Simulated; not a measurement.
# Metal on semiconductor: Si/CdCl2/Ca, part 2 of 4

Is Si/CdCl2/Ca a contact for electrons or for holes? The semiconductor is Si diamond(111), undoped, with its far face capped by hydrogen, and the metal is Ca fcc(111), with CdCl2 1T layers between them (two layers in the relaxed core). After relaxation the nearest pair at the metal is Ca–Cl at 2.80 Å, along the normal. The common net has a side of 3.86 Å, which strains the semiconductor by -0.2 %, the layer between by +0.0 % and the metal by -1.1 %, against typed lattice constants near PBE's. The first steps treat the bulk crystals alone.

PBE+D3(BJ) DFT, plane waves, PAW files (the session's first sound run).

So far: The structure; Layer spacing of the electrode, 6 atoms, electrode Si diamond(111); Layer spacing of the electrode, 3 atoms, electrode Ca fcc(111).

## 4. Relaxing the interfaces

System of this step: Si/CdCl2/Ca. The cell holds 18 atoms: 6 Si, 4 Cl, 2 Cd, 5 Ca and 1 H. Cell: a = 3.860 Å, b = 3.860 Å, c = 50.453 Å, α = 90.0°, β = 90.0°, γ = 120.0°. Vacuum lies along c.

The bonds at the contact set its dipole, and with it the barrier heights, so the interface is relaxed first in a short slab. The dipole correction removes the field between the unlike outer faces.

Contents of input.yaml:

```yaml
crystal:
  lattice:
    - [3.86, 0.0, 0.0]
    - [-1.93, 3.3428580586, 0.0]
    - [0.0, 0.0, 50.4525890386]
  atoms:
    - { symbol: Si, position: [0.0, 0.0, 0.158564707] }
    - { symbol: Si, position: [0.33333333, 0.66666667, 0.1742358869] }
    - { symbol: Si, position: [0.33333333, 0.66666667, 0.2212494265] }
    - { symbol: Si, position: [0.66666667, 0.33333333, 0.2369206064] }
    - { symbol: Si, position: [0.66666667, 0.33333333, 0.283934146] }
    - { symbol: Si, position: [0.0, 0.0, 0.2996053259] }
    - { symbol: Cl, position: [0.0, 0.0, 0.3570850322] }
    - { symbol: Cd, position: [0.66666667, 0.33333333, 0.3852302677] }
    - { symbol: Cl, position: [0.33333333, 0.66666667, 0.4133755032] }
    - { symbol: Cl, position: [0.0, 0.0, 0.4730354742] }
    - { symbol: Cd, position: [0.66666667, 0.33333333, 0.5011807097] }
    - { symbol: Cl, position: [0.33333333, 0.66666667, 0.5293259452] }
    - { symbol: Ca, position: [0.33333333, 0.66666667, 0.5868056515] }
    - { symbol: Ca, position: [0.66666667, 0.33333333, 0.6504630619] }
    - { symbol: Ca, position: [0.0, 0.0, 0.7141204722] }
    - { symbol: Ca, position: [0.33333333, 0.66666667, 0.7777778826] }
    - { symbol: Ca, position: [0.66666667, 0.33333333, 0.841435293] }
    - { symbol: H, position: [0.0, 0.0, 0.1288338245] }
kpoints:
  mp_grid: { grid: [8, 8, 1] }
scf:
  occupations: { method: fermi_dirac, width: 0.1 }
  max_iter: 150
hamiltonian:
  xc: pbe
  dispersion: d3bj
efield:
  axis: 3
  dipole_correction: true
relax:
  f_tol: 0.04
  max_steps: 60
output:
  forces: true
```

Launch:

```console
$ dft run input.yaml --threads 4 --pin off --max-ram 12288MiB --backend cpu --events-out ev --progress --plain --runs-dir out
```

Numbers of over 12 decimals in the logs are rounded to 6 here.

What it wrote:

```text
[...]
Crystal: 18 atoms, lattice volume = 651.012 Å³
Basis set: ecut = 420 eV, 12817 PW (Γ), exchange–correlation on 54×54×720 points (8 copies of the dense FFT grid, shifted against one another)
Bands: 90, of which v1, the nominal top of the filled ones, is band 72 counted from 1 (71 counted from 0)
Symmetry: 6 space group operations
[...]
k-points: 10 of 64 (time reversal used)
[...]
SCF iter   1: F=—  HF=-33751.277714 eV  |F-HF|=—  |Δ(HF+E_count)|=         —  Δρ=7.66e-3  dr2=6.59e1  ethr=1.77e-3  p=0.014 e·Å  D=4.00e-3 V/Å  ΔV_dip=-0.20 eV  dr2_dipole=8.13e1  V_vac-E_F(+/−)=3.07/3.29 eV  ⟨swp⟩=17.4  Hψ=5704  notcnv=0
efield: sawtooth ramp at fractional position 0.9351 (placed from the atoms, in the widest stretch of the axis that holds none; the zero of the levels goes with the place), width 0.1000; the density the first Hamiltonian is built on has a dipole p = 0.014 e·Å; the dipole correction subtracts the counter field D = 4.00e-3 V/Å, which shifts the + side's vacuum level by -0.20 eV against the − side's; the planar-averaged density in the ramp window peaks in size at 7.0e-4 e/Å³
[...]
SCF iter   2: F=—  HF=-33753.567345 eV  |F-HF|=—  |Δ(HF+E_count)|=    2.29e0  Δρ=1.63e-2  dr2=2.36e2  ethr=1.77e-3  p=0.156 e·Å  D=4.35e-2 V/Å  ΔV_dip=-2.19 eV  dr2_dipole=2.12e2  V_vac-E_F(+/−)=2.77/4.97 eV  ⟨swp⟩=4.8  Hψ=1541  notcnv=0  recentre
[...]
SCF iter  11: F=-33750.718764 eV  HF=-33750.718770 eV  |F-HF|=5.82e-6  |Δ(HF+E_count)|=   2.51e-6  Δρ=1.75e-5  dr2=7.38e-6  ethr=2.80e-8  p=0.095 e·Å  D=2.65e-2 V/Å  ΔV_dip=-1.34 eV  dr2_dipole=3.75e-9  V_vac-E_F(+/−)=3.01/4.36 eV  ⟨swp⟩=3.6  Hψ=2949  notcnv=0
WARN: efield: at this solve's end the planar-averaged density reaches 5.11e-4 e/Å³ inside the ramp window [0.9153, 0.0550] (bound 1e-5 e/Å³); the window's nearer edge stands 3.73 Å from this solve's nearest atom along the axis. Its work functions, free energy, forces, stress, dipole, levels and responses can be off, and this figure does not tell by how much. The cell may have no vacuum along `efield.axis`. A short vacuum, a low `basis.ecutwfc` or `basis.ecutrho_ratio` and negative occupations (`scf.occupations.method`) can put density there. See the manual's quickstart, § The vacuum guard
SCF 1 converged in 11 iterations: F = -33750.718764 eV  dr2 = 7.38e-6
[...]
relax step   1: F+E_penalty+E_count = -33750.71876433 eV  Δ(F+E_penalty+E_count) = +0.000e0 eV  max|allowed force component| = 1.035e0 eV/Å  Δτ_max = 0.0000 Å  (11 SCF iters, dr2 threshold 4.00e-5 eV, accepted)
[...]
SCF iter   1: F=—  HF=-33750.971918 eV  |F-HF|=—  |Δ(HF+E_count)|=         —  Δρ=4.03e-3  dr2=9.48e-1  ethr=6.17e-4  p=0.095 e·Å  D=2.65e-2 V/Å  ΔV_dip=-1.33 eV  dr2_dipole=1.48e-1  V_vac-E_F(+/−)=3.05/4.40 eV  ⟨swp⟩=1.2  Hψ=3768  notcnv=0
efield: sawtooth ramp at fractional position 0.9351 (handed on by an earlier solve), width 0.1000; the density the first Hamiltonian is built on has a dipole p = 0.095 e·Å; the dipole correction subtracts the counter field D = 2.65e-2 V/Å, which shifts the + side's vacuum level by -1.33 eV against the − side's; the planar-averaged density in the ramp window peaks in size at 4.4e-4 e/Å³
[...]
SCF iter   2: F=—  HF=-33750.936813 eV  |F-HF|=—  |Δ(HF+E_count)|=   3.51e-2  Δρ=1.38e-3  dr2=2.61e-1  ethr=6.17e-4  p=0.096 e·Å  D=2.67e-2 V/Å  ΔV_dip=-1.35 eV  dr2_dipole=2.11e-1  V_vac-E_F(+/−)=2.98/4.34 eV  ⟨swp⟩=2.1  Hψ=943  notcnv=0
[...]
SCF iter   8: F=-33750.932226 eV  HF=-33750.932273 eV  |F-HF|=4.69e-5  |Δ(HF+E_count)|=   4.18e-6  Δρ=2.41e-5  dr2=4.00e-5  ethr=4.69e-8  p=0.098 e·Å  D=2.73e-2 V/Å  ΔV_dip=-1.38 eV  dr2_dipole=9.62e-6  V_vac-E_F(+/−)=3.00/4.39 eV  ⟨swp⟩=3.0  Hψ=2788  notcnv=0
[...]
SCF 2 converged in 8 iterations: F = -33750.932226 eV  dr2 = 4.00e-5
relax step   2: F+E_penalty+E_count = -33750.93222641 eV  Δ(F+E_penalty+E_count) = -2.135e-1 eV  max|allowed force component| = 2.590e-1 eV/Å  Δτ_max = 0.1901 Å  (8 SCF iters, dr2 threshold 6.70e-5 eV, accepted)
[...]
SCF iter   9: F=-33750.971583 eV  HF=-33750.971583 eV  |F-HF|=9.08e-7  |Δ(HF+E_count)|=   5.57e-7  Δρ=6.36e-6  dr2=1.04e-6  ethr=2.93e-9  p=0.102 e·Å  D=2.83e-2 V/Å  ΔV_dip=-1.43 eV  dr2_dipole=6.28e-8  V_vac-E_F(+/−)=2.96/4.39 eV  ⟨swp⟩=4.8  Hψ=2804  notcnv=0
[...]
SCF 3 converged in 9 iterations: F = -33750.971583 eV  dr2 = 1.04e-6
relax step   3: F+E_penalty+E_count = -33750.97158253 eV  Δ(F+E_penalty+E_count) = -3.936e-2 eV  max|allowed force component| = 1.417e-1 eV/Å  Δτ_max = 0.1948 Å  (9 SCF iters, dr2 threshold 4.19e-6 eV, accepted)
[...]
relax step   4: F+E_penalty+E_count = -33750.98018288 eV  Δ(F+E_penalty+E_count) = -8.600e-3 eV  max|allowed force component| = 1.029e-1 eV/Å  Δτ_max = 0.1041 Å  (10 SCF iters, accepted)
[...]
relax step   5: F+E_penalty+E_count = -33750.97830688 eV  Δ(F+E_penalty+E_count) = +1.876e-3 eV  max|allowed force component| = 1.973e-1 eV/Å  Δτ_max = 0.0495 Å  (8 SCF iters, dr2 threshold 3.17e-6 eV, rejected (line search))
SCF iter   1: F=—  HF=-33750.985484 eV  |F-HF|=—  |Δ(HF+E_count)|=         —  Δρ=7.45e-4  dr2=2.78e-2  ethr=3.42e-4  p=0.102 e·Å  D=2.83e-2 V/Å  ΔV_dip=-1.43 eV  dr2_dipole=3.12e-3  V_vac-E_F(+/−)=2.94/4.37 eV  ⟨swp⟩=2.9  Hψ=1556  notcnv=0
[...]
SCF iter   9: F=-33750.983960 eV  HF=-33750.983960 eV  |F-HF|=9.07e-9  |Δ(HF+E_count)|=   1.19e-8  Δρ=9.02e-7  dr2=1.36e-8  ethr=6.99e-11  p=0.103 e·Å  D=2.86e-2 V/Å  ΔV_dip=-1.44 eV  dr2_dipole=4.92e-9  V_vac-E_F(+/−)=2.94/4.39 eV  ⟨swp⟩=3.3  Hψ=3198  notcnv=0
[...]
SCF 6 converged in 9 iterations: F = -33750.983960 eV  dr2 = 1.36e-8
relax step   6: F+E_penalty+E_count = -33750.98396006 eV  Δ(F+E_penalty+E_count) = -3.777e-3 eV  max|allowed force component| = 3.472e-2 eV/Å  Δτ_max = 0.0241 Å  (9 SCF iters, accepted)
SCF converged after 9 iterations
Free energy (F): -33750.983960 eV
[...]
Internal energy: -33750.649277 eV  (E = F + TS)
E sigma→0 (E₀):  -33750.816619 eV
Entropy (-TS):   -0.334683 eV (-18.593 meV/atom)
Fermi energy:    3.625536 eV
Dipole field:    D = 0.028647 V/Å  (p = 0.103065 e·Å, saw-weighted, corrected)
Work function:   Φ+ = 2.9396 eV (in doubt: plateau slope 5.0e-2 eV/Å)   Φ− = 4.3937 eV
Levels:          The Fermi level and band energies are counted from a zero that moves with the ramp; work functions are not
Vacuum region:   at the solve's end the planar-averaged density reaches 3.15e-4 e/Å³ inside the ramp window [0.9153, 0.0550] (bound 1e-5 e/Å³)
[...]
--- Forces (eV/Å), atoms counted from 1 ---
  atom   1  Si     0.00000000     0.00000000    -0.00442141
  atom   2  Si     0.00000000    -0.00000000     0.00203393
  atom   3  Si     0.00000000     0.00000000    -0.00951447
  atom   4  Si     0.00000000    -0.00000000     0.01203144
  atom   5  Si     0.00000000     0.00000000    -0.00776088
  atom   6  Si     0.00000000     0.00000000     0.01114636
  atom   7  Cl     0.00000000     0.00000000    -0.00755098
  atom   8  Cd     0.00000000     0.00000000     0.00454252
  atom   9  Cl     0.00000000     0.00000000    -0.00753121
  atom  10  Cl     0.00000000     0.00000000     0.00425942
  atom  11  Cd     0.00000000     0.00000000    -0.00217048
  atom  12  Cl     0.00000000     0.00000000     0.03471668
  atom  13  Ca     0.00000000    -0.00000000    -0.01869888
  atom  14  Ca     0.00000000     0.00000000    -0.00612685
  atom  15  Ca    -0.00000000     0.00000000    -0.00367088
  atom  16  Ca     0.00000000     0.00000000    -0.00108659
  atom  17  Ca     0.00000000     0.00000000     0.00040774
  atom  18  H      0.00000000     0.00000000    -0.00069659
  max |Σ_I F_I| component: 9.11e-5 eV/Å
--- Relaxed structure (6 steps of the walk, 5 accepted, 0 SCFs on fresh bases) ---
  F+E_penalty+E_count = -33750.98396006 eV   max|allowed force component| = 3.472e-2 eV/Å
  atoms:
    - { symbol: Si, position: [0, 0, 0.156895] }
    - { symbol: Si, position: [0.333333, 0.666667, 0.171853] }
    - { symbol: Si, position: [0.333333, 0.666667, 0.218467] }
    - { symbol: Si, position: [0.666667, 0.333333, 0.233473] }
    - { symbol: Si, position: [0.666667, 0.333333, 0.280363] }
    - { symbol: Si, position: [0, 0, 0.292740] }
    - { symbol: Cl, position: [0, 0, 0.359939] }
    - { symbol: Cd, position: [0.666667, 0.333333, 0.388663] }
    - { symbol: Cl, position: [0.333333, 0.666667, 0.417499] }
    - { symbol: Cl, position: [0, 0, 0.475521] }
    - { symbol: Cd, position: [0.666667, 0.333333, 0.503298] }
    - { symbol: Cl, position: [0.333333, 0.666667, 0.536610] }
    - { symbol: Ca, position: [0.333333, 0.666667, 0.592012] }
    - { symbol: Ca, position: [0.666667, 0.333333, 0.652383] }
    - { symbol: Ca, position: [0, 0, 0.714014] }
    - { symbol: Ca, position: [0.333333, 0.666667, 0.775804] }
    - { symbol: Ca, position: [0.666667, 0.333333, 0.836568] }
    - { symbol: H, position: [0, 0, 0.127080] }
```

The job ended after 100 s (4 threads of Arm Neoverse V1, shared host; peak memory 1.6 GiB; 6.5 min of CPU time).

This run has no spin polarisation although its electron count is odd.

Step by step:

```csv
step,energy less that of the first step (eV),largest force component (eV/Å)
1,0.0000,1.0354
2,-0.2135,0.2590
3,-0.2528,0.1417
4,-0.2614,0.1029
5,-0.2595,0.1973
6,-0.2652,0.0347
```

Relaxation step 5 was tried and not accepted.

The run keeps the 6 symmetry operations that it works with, so distortions that break them were not tested.

The atoms that moved most (Å):

```csv
atom,dx,dy,dz,length
Cl12,0.000,0.000,0.367,0.367
Si6,0.000,0.000,-0.346,0.346
Ca13,0.000,0.000,0.263,0.263
Ca17,0.000,0.000,-0.246,0.246
Cl9,0.000,0.000,0.208,0.208
Si5,0.000,0.000,-0.180,0.180
Si4,0.000,0.000,-0.174,0.174
Cd8,0.000,0.000,0.173,0.173
```

Numbers from this step:

- free energy: -33750.9840 eV
- Fermi energy: 3.626 eV

The largest force component on a free atom ends at 0.035 eV/Å. At one or more of this run's solves the program warned of density in the dipole ramp over its bound, where dipole, forces and levels can be off.

(Part 2 of 4 ends here.)

[Logs are printed without paths, hosts, clocks, repeated set-up lines and the standing remarks that a program may print on its own settings, such as how far it seeks lower states.]

[Hosts, paths, dates, database ids (printed as entryN), source tags and the programs' standing remarks are cut or masked in the printed files.]
